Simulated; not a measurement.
# Stack of 1T-HfS2 under WGe2P4, shifted by two thirds of the diagonal in a perpendicular field, part 2 of 4

What dipole does a perpendicular field induce in the stack of 1T-HfS2 under WGe2P4, shifted by two thirds of the diagonal, and does the gap follow? A positive field points along +c.

Plane-wave DFT, PBE-D3(BJ), built-in PAW (the session's first sound run).

So far. Step 2 (Relaxation): The lattice constant a goes from 3.610 to 3.528 Å.

### 3. Single point, field 0, start network

A sawtooth potential applies the field, turning back in the middle of the vacuum. With the dipole correction the typed value is the field outside the slab. The induced dipole is small, so the SCF threshold is tight.

The cell differs from the one that the last finished run ended in (c 61.160 → 33.381 Å).

File input.yaml:

```yaml
crystal:
  lattice:
    - [3.5284033565, 0.0, 0.0]
    - [-1.7642016782, 3.0556869415, 0.0]
    - [0.0, 0.0, 33.3806858212]
  atoms:
    - { symbol: S, position: [0.6666666667, 0.3333333333, 0.2696169889] }
    - { symbol: Hf, position: [0.0, 0.0, 0.3143524583] }
    - { symbol: S, position: [0.3333333333, 0.6666666667, 0.3592610161] }
    - { symbol: P, position: [0.6666666667, 0.3333333333, 0.4428081666] }
    - { symbol: Ge, position: [0.0, 0.0, 0.4754399872] }
    - { symbol: P, position: [0.0, 0.0, 0.5450733146] }
    - { symbol: W, position: [0.6666666667, 0.3333333333, 0.586512347] }
    - { symbol: P, position: [0.0, 0.0, 0.6279278241] }
    - { symbol: Ge, position: [0.0, 0.0, 0.6975425913] }
    - { symbol: P, position: [0.6666666667, 0.3333333333, 0.7303830111] }
kpoints:
  mp_grid: { grid: [18, 18, 1] }
  band_path:
    path: [[0, 0, 0], [0.5, 0, 0], [0.33333333, 0.33333333, 0], [0, 0, 0]]
    npoints: 16
hamiltonian:
  xc: pbe
  dispersion: d3bj
scf:
  occupations: { method: fermi_dirac, width: 0.05 }
  convergence: { dr2_threshold: 1.0e-10 }
efield:
  axis: 3
  dipole_correction: true
  ramp_position: 0.97
  ramp_width: 0.06
  amplitude: 0
output:
  dos: { projected: true, e_range: [-6, 5] }
  bader: true
  write_potential: true
  write_density: true
  volumetric_format: npy
  elf: true
```

The run is started by

```console
$ dft run input.yaml --threads 4 --pin off --max-ram 12288MiB --backend cpu --events-out ev --progress --plain --runs-dir out
```

Numbers of over 12 decimals in the logs are rounded to 6 here.

The log of the run:

```text
[...]
Crystal: 10 atoms, lattice volume = 359.900 Å³
Basis set: ecut = 420 eV, 6981 PW (Γ)
Bands: 60, of which v1, the nominal top of the filled ones, is band 50 counted from 1 (49 counted from 0)
Symmetry: 6 space group operations
[...]
k-points: 37 of 324 (time reversal used)
[...]
SCF iter   1: F=—  HF=-39532.014676 eV  |F-HF|=—  |Δ(HF+E_count)|=         —  Δρ=3.81e-3  dr2=7.99e-1  ethr=1.77e-3  p=0.058 e·Å  D=2.93e-2 V/Å  ΔV_dip=-0.98 eV  dr2_dipole=9.68e-2  V_vac-E_F(+/−)=5.20/6.17 eV  ⟨swp⟩=9.9  Hψ=10566  notcnv=0  defer=7
efield: sawtooth ramp at fractional position 0.9700 (set: `efield.ramp_position`, or a place that a band, a saddle search or an elastic batch's reference lends), width 0.0600; the density the first Hamiltonian is built on has a dipole p = 0.058 e·Å; the dipole correction subtracts the counter field D = 2.93e-2 V/Å, which shifts the + side's vacuum level by -0.98 eV against the − side's; the planar-averaged density in the ramp window peaks in size at 1.7e-5 e/Å³
[...]
SCF iter   2: F=—  HF=-39532.692528 eV  |F-HF|=—  |Δ(HF+E_count)|=   6.78e-1  Δρ=1.18e-2  dr2=1.17e1  ethr=7.99e-4  p=0.186 e·Å  D=9.34e-2 V/Å  ΔV_dip=-3.12 eV  dr2_dipole=3.00e0  V_vac-E_F(+/−)=2.74/5.86 eV  ⟨swp⟩=5.3  Hψ=4182  notcnv=0  defer=108  recentre
[...]
SCF iter  16: F=-39531.940734 eV  HF=-39531.940734 eV  |F-HF|=2.11e-10  |Δ(HF+E_count)|=  1.46e-11  Δρ=6.52e-8  dr2=3.58e-11  ethr=1.00e-12  p=0.011 e·Å  D=5.47e-3 V/Å  ΔV_dip=-0.18 eV  dr2_dipole=2.54e-12  V_vac-E_F(+/−)=5.18/5.36 eV  ⟨swp⟩=14.4  Hψ=7684  notcnv=0
SCF 1 converged in 16 iterations: F = -39531.940734 eV  dr2 = 3.58e-11
[...]
NSCF: frozen V_eff on 49 k-points
efield: sawtooth ramp at fractional position 0.9700 (kept from the solve that this one continues, or follows in the run), width 0.0600; the density the first Hamiltonian is built on has a dipole p = 0.011 e·Å; the dipole correction subtracts the counter field D = 5.47e-3 V/Å, which shifts the + side's vacuum level by -0.18 eV against the − side's; the planar-averaged density in the ramp window peaks in size at 1.1e-5 e/Å³
[...]
SCF converged after 16 iterations
Free energy (F): -39531.940734 eV
[...]
Internal energy: -39531.936320 eV  (E = F + TS)
E sigma→0 (E₀):  -39531.938527 eV
Entropy (-TS):   -0.004413 eV (-0.441 meV/atom)
Fermi energy:    3.038447 eV
Dipole field:    D = 0.005472 V/Å  (p = 0.010882 e·Å, saw-weighted, corrected)
Work function:   Φ+ = 5.1782 eV   Φ− = 5.3609 eV
Levels:          The Fermi level and band energies are counted from a zero that moves with the ramp; work functions are not
[...]
--- Band table (eV; the first three rows and the last of 37) ---
  k-point 0: bands = [... 46 lower, 2.3518, 2.4029, 2.4029, 2.9873, 4.2628, 4.2628, 4.8148, 5.6457, ... 6 higher]
  k-point 1: bands = [... 46 lower, 2.2622, 2.2659, 2.3150, 2.9782, 4.2799, 4.3908, 4.8875, 5.5469, ... 6 higher]
  k-point 2: bands = [... 46 lower, 2.0272, 2.0869, 2.2569, 2.8844, 4.2030, 4.7000, 5.0550, 5.3287, ... 6 higher]
  k-point 36: bands = [... 46 lower, 0.2567, 1.1980, 1.8622, 2.7864, 3.4403, 4.1467, 4.8763, 5.1731, ... 6 higher]
--- Bader charges: 10 sites ---
  site symbol  charge [e]  shift [e]
     0      S     -1.0519     0.0003
     1     Hf      2.0893     0.0006
     2      S     -1.0665     0.0003
     3      P     -0.4508     0.0019
     4     Ge      0.6516     0.0028
     5      P     -0.7031     0.0031
     6      W      1.0626     0.0044
     7      P     -0.7030     0.0031
     8     Ge      0.6543     0.0029
     9      P     -0.4823     0.0020
  estimated error of the sums over rays = 9.1e-4 e
```

Elapsed: 70 s, on 4 threads of Arm Neoverse V2, shared host; peak memory 1.4 GiB.

This step gave:

```
energy at zero smearing            : -39531.9385 eV
dipole along the normal            : 0.01088 e·Å
gap along the path                 : 0.09285 eV
smallest direct gap along the path : 0.6539 eV
step between the vacuum levels     : -0.1826 eV
ionisation energy, upper face      : 5.229 eV
electron affinity, upper face      : 5.136 eV
ionisation energy, lower face      : 5.412 eV
gap, the smaller of path and mesh  : 0.09285 eV
```

Running mean over a fixed 2.5 Å (it still follows the layers) of the planar mean; the ramp of the sawtooth is left out. The electron's electrostatic potential energy less the Fermi level by z:

```csv
z (Å),electron's electrostatic potential energy less the Fermi level (eV)
3.5,5.36
4.0,5.36
4.5,5.36
5.0,5.36
5.5,5.36
6.0,5.34
6.5,5.26
7.0,4.85
7.5,3.34
8.0,1.07
8.5,-1.34
9.0,-4.14
9.5,-7.09
10.0,-8.46
10.5,-8.63
11.0,-8.48
11.5,-7.09
12.0,-4.21
12.5,-1.68
13.0,-0.286
13.5,-0.588
14.0,-2.33
14.5,-4.82
15.0,-7.09
15.5,-7.73
16.0,-6.01
16.5,-4.09
17.0,-3.77
17.5,-3.96
18.0,-5.31
18.5,-8.29
19.0,-10.3
19.5,-10.4
20.0,-10.4
20.5,-9.17
21.0,-6.18
21.5,-4.17
22.0,-3.83
22.5,-3.84
23.0,-5.27
23.5,-7.38
24.0,-7.53
24.5,-5.56
25.0,-2.83
25.5,0.304
26.0,3.22
26.5,4.68
27.0,5.06
27.5,5.15
28.0,5.17
28.5,5.18
29.0,5.18
29.5,5.18
30.0,5.18
```

The density of states has structure finer than the step of the table below, so its rows give means over 0.25 eV, whole bins alone (the curve runs from -6 to 2.02 eV). Peaks (eV: height): -4.590: 16.2, -4.260: 13.4, -3.380: 14.4, -3.270: 14.0, -2.640: 12.5, -2.140: 13.4, -1.860: 14.2.

The density of states by energy, zero at the Fermi level of the run, which the smearing sets inside the gap; means over each step:

energy (eV), density of states (states/eV a cell) and a bar:
```
    -5.75        3.0 ########
    -5.50        3.9 ##########
    -5.25        4.7 #############
    -5.00        6.5 ##################
    -4.75        5.5 ###############
    -4.50        6.9 ###################
    -4.25        7.0 ###################
    -4.00        4.0 ###########
    -3.75        6.3 #################
    -3.50        8.3 #######################
    -3.25       10.6 ##############################
    -3.00        6.7 ###################
    -2.75        7.9 ######################
    -2.50       10.4 #############################
    -2.25        7.1 ####################
    -2.00        9.2 ##########################
    -1.75        6.8 ###################
    -1.50        7.3 ####################
    -1.25        4.6 ############
    -1.00        4.9 #############
    -0.75        2.9 #######
    -0.50        1.1 ##
    -0.25        0.7 #
     0.00        0.4 
     0.25        0.9 ##
     0.50        1.4 ###
     0.75        2.3 ######
     1.00        2.6 ######
     1.25        4.9 #############
     1.50        4.7 #############
     1.75        5.3 ##############
```

Projected DOS per atom over height of the atomic layer and energy from the Fermi level. Layers: S Hf S P Ge P W P Ge P from below.

Values in states/eV, 22 rows by 10 columns, each cell a mean:
```
0.17 0.95 0.17 0.42 0.37 0.33 1.40 0.32 0.37 0.41
0.16 1.17 0.15 0.22 0.20 0.18 1.44 0.19 0.23 0.27
0.19 1.29 0.18 0.17 0.20 0.14 0.95 0.16 0.23 0.23
0.14 0.76 0.12 0.05 0.07 0.06 0.65 0.05 0.06 0.04
0.12 0.64 0.10 0.01 0.02 0.01 0.14 0.00 0.00 0.00
0.04 0.17 0.03 0.05 0.02 0.02 0.13 0.00 0.01 0.02
0.01 0.01 0.01 0.08 0.03 0.06 0.55 0.04 0.02 0.04
0.08 0.01 0.07 0.28 0.10 0.21 1.12 0.22 0.12 0.32
0.24 0.05 0.24 0.58 0.22 0.41 1.89 0.41 0.22 0.54
0.66 0.16 0.68 1.32 0.35 0.63 0.67 0.53 0.24 0.84
1.01 0.24 1.00 1.06 0.38 0.68 0.95 0.82 0.40 1.47
1.18 0.26 1.05 0.62 0.32 1.00 1.15 1.00 0.38 1.10
1.45 0.41 1.20 1.19 0.56 1.12 1.15 1.13 0.55 1.19
1.03 0.42 0.71 0.60 0.41 0.67 0.90 0.68 0.41 0.60
1.98 1.63 2.01 0.50 0.44 0.60 1.04 0.58 0.43 0.54
1.18 0.91 1.28 0.52 0.45 0.53 0.74 0.51 0.44 0.51
0.66 0.43 0.50 0.41 0.33 0.38 0.59 0.35 0.34 0.41
1.33 0.77 1.28 0.33 0.29 0.51 0.66 0.43 0.32 0.34
0.73 0.65 1.08 0.53 0.42 0.71 0.79 0.84 0.48 0.42
0.56 0.59 0.72 0.45 0.48 0.84 0.55 0.84 0.47 0.41
0.31 0.41 0.45 0.26 0.29 0.69 0.66 0.66 0.22 0.16
0.23 0.34 0.37 0.26 0.19 0.19 0.11 0.21 0.20 0.23
```
Columns: height of the atomic layer (Å) from 9 to 24.4 (not evenly spaced); rows upwards: energy from the Fermi level (eV) from -5.96 to 1.96.

The electronic bands at the labelled points (eV, zero at the Fermi level of the run, which the smearing sets inside the gap):

```csv
point,band 47,band 48,band 49,band 50,band 51,band 52,band 53,band 54
Γ,-0.69,-0.64,-0.64,-0.05,1.22,1.22,1.78,2.61
halfway,-1.68,-1.66,-1.19,-0.82,0.61,1.68,1.94,2.27
M,-1.87,-1.78,-1.48,-1.26,0.04,1.36,1.59,1.64
halfway,-2.45,-1.88,-1.47,-0.79,0.84,1.05,1.35,2.17
K,-2.78,-1.84,-1.18,-0.25,0.40,1.11,1.84,2.13
halfway,-1.99,-1.61,-1.24,-0.95,1.44,1.59,1.83,1.89
Γ,-0.69,-0.64,-0.64,-0.05,1.22,1.22,1.78,2.61
```

Electrostatic potential energy in the ca plane at fractional y = 1.000, with atoms of Hf and Ge and P within 0.2 Å of it. With pseudopotentials it is smooth inside the atoms' cores, unlike the true potential.

Ten even steps from '0' (-48 eV) to '9' (8 eV), each cell a mean:
```
13789999999742136850004887300168521247999999
36899999999864457875347888743588754468999999
78899999999888889998888888888899988888999999
88888999998889999999998777899999999888899999
99888999998889999999998767899999999988899999
88889999998888899999998878899999998888899999
57899999999876678987678888876789876688999999
25799999999853246862016888510378632358999999
13789999999731025740003787200057520147999999
```
Columns run along c (16.0 Å, from fractional 0.33 to 0.81 of the cell; values clipped at the 3rd and 97th percentile), rows up along a (3.5 Å). Atoms in or near the plane, at fractional coordinates: Ge at (0.48, 0.00), P at (0.55, 0.00), P at (0.63, 0.00), Ge at (0.70, 0.00).

Valence density in the ca plane at fractional y = 1.000, with atoms of Hf and Ge and P within 0.2 Å of it. It is the smooth field of the valence electrons, not physical close to the nuclei.

Ten steps, logarithmic in the rise over the least value, from '0' (0 e/Å³) to '9' (39 e/Å³), each cell a mean:
```
74100000000137852121112111211121258731000000
42100000000112321111221111222111123211000000
11110000000111100001111111111100011111000000
01111000001111000000001111100000000111100000
01111000001111000000001111100000000111100000
11111000001111100000111111111000001111100000
21100000000111111011121111121110111111000000
63100000000125531112122111221211145421000000
85100000000148962221012111210122279831000000
```
Columns run along c (16.0 Å, from fractional 0.33 to 0.81 of the cell), rows up along a (3.5 Å). Atoms in or near the plane, at fractional coordinates: Ge at (0.48, 0.00), P at (0.55, 0.00), P at (0.63, 0.00), Ge at (0.70, 0.00).

ELF in the ca plane at fractional y = 1.000, with atoms of Hf and Ge and P within 0.2 Å of it. It is the smooth field of the valence electrons, not physical close to the nuclei.

Ten even steps from '0' (0.00) to '9' (0.88), each cell a mean:
```
00001017999510000000232002599303643552069841
00123313676223310002454333578789843689788643
02467752111367741025677644335788522368864334
14688885213688861147777642101343212124421013
24789986324789862147776531000222122112210002
13578874112588851036777653213566322246642123
01245532343246530013566444457899742589976544
00012115898311100001243113589646843686479742
00000027989610000000232001599200543540059840
```
Columns run along c (16.0 Å, from fractional 0.22 to 0.70 of the cell), rows up along a (3.5 Å). Atoms in or near the plane, at fractional coordinates: Hf at (0.31, 0.00), Ge at (0.48, 0.00), P at (0.55, 0.00), P at (0.63, 0.00), Ge at (0.70, 0.00).

The gap is 0.09 eV, with the valence edge 5.23 eV and the conduction edge 5.14 eV under the upper vacuum level. Spin-orbit coupling, left out in this run, matters for the bands of elements this heavy.

### 4. Single point, field 0.03 V/Å

input.yaml: that of step 3 with these lines changed.

```diff
@@ -32,6 +32,4 @@
   ramp_width: 0.06
-  amplitude: 0
+  amplitude: 0.03
 output:
-  dos: { projected: true, e_range: [-6, 5] }
-  bader: true
   write_potential: true
@@ -39,2 +37 @@
   volumetric_format: npy
-  elf: true
```

The log of the run:

```text
[...]
Crystal: 10 atoms, lattice volume = 359.900 Å³
Basis set: ecut = 420 eV, 6981 PW (Γ)
Bands: 60, of which v1, the nominal top of the filled ones, is band 50 counted from 1 (49 counted from 0)
Symmetry: 6 space group operations
[...]
k-points: 37 of 324 (time reversal used)
[...]
k-point 0: bands = [... 46 lower, 2.3549, 2.4107, 2.4107, 2.9901, 4.2566, 4.2566, 4.8077, 5.6540, ... 6 higher]
  k-point 1: bands = [... 46 lower, 2.2657, 2.2718, 2.3222, 2.9811, 4.2737, 4.3846, 4.8803, 5.5523, ... 6 higher]
  k-point 2: bands = [... 46 lower, 2.0316, 2.0929, 2.2619, 2.8876, 4.1966, 4.6937, 5.0488, 5.3362, ... 6 higher]
  k-point 36: bands = [... 46 lower, 0.2610, 1.2041, 1.8680, 2.7906, 3.4444, 4.1519, 4.8811, 5.1686, ... 6 higher]
[key lines of the parts left out:]
SCF converged after 17 iterations
Free energy (F): -39531.941514 eV
Fermi energy:    3.036746 eV
Dipole field:    D = 0.020690 V/Å  (p = 0.041152 e·Å, saw-weighted, corrected)
```

Elapsed: 51 s, on 4 threads; peak memory 1.3 GiB.

The dipole is 0.0412 e·Å, 0.0303 e·Å from its value without field, and the gap 0.083 eV.

### 5. Single point, field -0.03 V/Å

input.yaml: that of step 4 with these lines changed.

```diff
@@ -32,3 +32,3 @@
   ramp_width: 0.06
-  amplitude: 0.03
+  amplitude: -0.03
 output:
```

The log of the run:

```text
[...]
Crystal: 10 atoms, lattice volume = 359.900 Å³
Basis set: ecut = 420 eV, 6981 PW (Γ)
Bands: 60, of which v1, the nominal top of the filled ones, is band 50 counted from 1 (49 counted from 0)
Symmetry: 6 space group operations
[...]
k-points: 37 of 324 (time reversal used)
[...]
k-point 0: bands = [... 46 lower, 2.3476, 2.3960, 2.3960, 2.9844, 4.2692, 4.2692, 4.8222, 5.6366, ... 6 higher]
  k-point 1: bands = [... 46 lower, 2.2574, 2.2598, 2.3088, 2.9751, 4.2864, 4.3973, 4.8949, 5.5412, ... 6 higher]
  k-point 2: bands = [... 46 lower, 2.0216, 2.0818, 2.2516, 2.8811, 4.2096, 4.7065, 5.0612, 5.3208, ... 6 higher]
  k-point 36: bands = [... 46 lower, 0.2523, 1.1917, 1.8562, 2.7819, 3.4360, 4.1414, 4.8713, 5.1777, ... 6 higher]
[key lines of the parts left out:]
SCF converged after 17 iterations
Free energy (F): -39531.940861 eV
Fermi energy:    3.040203 eV
Dipole field:    D = -0.009730 V/Å  (p = -0.019352 e·Å, saw-weighted, corrected)
```

Run time: 49 s. Hardware: 4 threads; peak memory 1.3 GiB.

The dipole is -0.0194 e·Å, -0.0302 e·Å from its value without field, and the gap 0.103 eV.

### 6. Atoms held, field 0.15 V/Å

input.yaml: that of step 5 with these lines changed.

```diff
@@ -30,5 +30,5 @@
   dipole_correction: true
-  ramp_position: 0.97
-  ramp_width: 0.06
-  amplitude: -0.03
+  ramp_position: 0.9632
+  ramp_width: 0.0743
+  amplitude: 0.15
 output:
```

The log of the run:

```text
[...]
Crystal: 10 atoms, lattice volume = 359.900 Å³
Basis set: ecut = 420 eV, 6981 PW (Γ)
Bands: 60, of which v1, the nominal top of the filled ones, is band 50 counted from 1 (49 counted from 0)
Symmetry: 6 space group operations
[...]
k-points: 37 of 324 (time reversal used)
[...]
k-point 0: bands = [... 46 lower, 2.3596, 2.4448, 2.4448, 2.9995, 4.2332, 4.2332, 4.7800, 5.6733, ... 6 higher]
  k-point 1: bands = [... 46 lower, 2.2715, 2.2930, 2.3547, 2.9912, 4.2500, 4.3611, 4.8524, 5.5701, ... 6 higher]
  k-point 2: bands = [... 46 lower, 2.0398, 2.1221, 2.2799, 2.8982, 4.1723, 4.6700, 5.0241, 5.3621, ... 6 higher]
  k-point 36: bands = [... 46 lower, 0.2764, 1.2257, 1.8894, 2.8048, 3.4576, 4.1695, 4.8965, 5.1504, ... 6 higher]
[key lines of the parts left out:]
SCF converged after 16 iterations
Free energy (F): -39531.953729 eV
Fermi energy:    3.029582 eV
Dipole field:    D = 0.081692 V/Å  (p = 0.162481 e·Å, saw-weighted, corrected)
```

Run time: 49 s. Hardware: 4 threads; peak memory 1.3 GiB; 3.2 min of CPU time.

The dipole is 0.162 e·Å, 0.152 e·Å from its value without field, and the gap 0.048 eV.

### 7. Single point, field 0.25 V/Å

input.yaml: that of step 6 with these lines changed.

```diff
@@ -32,3 +32,3 @@
   ramp_width: 0.0743
-  amplitude: 0.15
+  amplitude: 0.25
 output:
```

The log of the run:

```text
[...]
Crystal: 10 atoms, lattice volume = 359.900 Å³
Basis set: ecut = 420 eV, 6981 PW (Γ)
Bands: 60, of which v1, the nominal top of the filled ones, is band 50 counted from 1 (49 counted from 0)
Symmetry: 6 space group operations
[...]
k-points: 37 of 324 (time reversal used)
[...]
k-point 0: bands = [... 46 lower, 2.3599, 2.4738, 2.4738, 3.0063, 4.2159, 4.2159, 4.7585, 5.6836, ... 6 higher]
  k-point 1: bands = [... 46 lower, 2.2720, 2.3090, 2.3832, 2.9985, 4.2323, 4.3436, 4.8306, 5.5821, ... 6 higher]
  k-point 2: bands = [... 46 lower, 2.0412, 2.1491, 2.2933, 2.9060, 4.1541, 4.6523, 5.0043, 5.3802, ... 6 higher]
  k-point 36: bands = [... 46 lower, 0.2877, 1.2416, 1.9064, 2.8144, 3.4665, 4.1822, 4.9067, 5.1363, ... 6 higher]
[key lines of the parts left out:]
SCF converged after 16 iterations
Free energy (F): -39531.975044 eV
Fermi energy:    3.024097 eV
Dipole field:    D = 0.132661 V/Å  (p = 0.263854 e·Å, saw-weighted, corrected)
```

It took 50 s on 4 threads; peak memory 1.3 GiB.

The dipole is 0.264 e·Å, 0.253 e·Å from its value without field.

### 8. Atoms held, field -0.25 V/Å

input.yaml: that of step 7 with these lines changed.

```diff
@@ -32,4 +32,6 @@
   ramp_width: 0.0743
-  amplitude: 0.25
+  amplitude: -0.25
 output:
+  dos: { projected: true, e_range: [-6, 5] }
+  bader: true
   write_potential: true
@@ -37 +39,2 @@
   volumetric_format: npy
+  elf: true
```

The log of the run:

```text
[...]
Crystal: 10 atoms, lattice volume = 359.900 Å³
Basis set: ecut = 420 eV, 6981 PW (Γ)
Bands: 60, of which v1, the nominal top of the filled ones, is band 50 counted from 1 (49 counted from 0)
Symmetry: 6 space group operations
[...]
k-points: 37 of 324 (time reversal used)
[...]
--- Bader charges: 10 sites ---
  site symbol  charge [e]  shift [e]
     0      S     -1.0405     0.0003
     1     Hf      2.0915     0.0006
     2      S     -1.0685     0.0003
     3      P     -0.4470     0.0019
     4     Ge      0.6512     0.0028
     5      P     -0.7033     0.0031
     6      W      1.0617     0.0043
     7      P     -0.7020     0.0030
     8     Ge      0.6554     0.0029
     9      P     -0.4986     0.0020
  estimated error of the sums over rays = 9.0e-4 e
[key lines of the parts left out:]
SCF converged after 19 iterations
Free energy (F): -39531.969426 eV
Fermi energy:    3.056771 eV
Dipole field:    D = -0.120660 V/Å  (p = -0.239985 e·Å, saw-weighted, corrected)
```

Wall time 74 s (4 threads); peak memory 1.4 GiB.

The dipole is -0.240 e·Å, -0.251 e·Å from its value without field, and the gap 0.188 eV.

[end of part 2 of 4]

[Logs are printed without paths, hosts, clocks, repeated set-up lines and the standing remarks that a program may print on its own settings, such as how far it seeks lower states.]

[Hosts, paths, dates, database ids (printed as entryN), source tags and the programs' standing remarks are cut or masked in the printed files.]

[Maps of the electrostatic potential energy from the program leave out the sawtooth potential of an applied field or a dipole correction, so their vacuum need not be flat; planar profiles and work functions include it.]

[The density of states shown here was stored with 400 of the rows of the run's finer table, so its peaks can read low, often by over a quarter, or be missed, and its means over a window can be off by a tenth or more.]
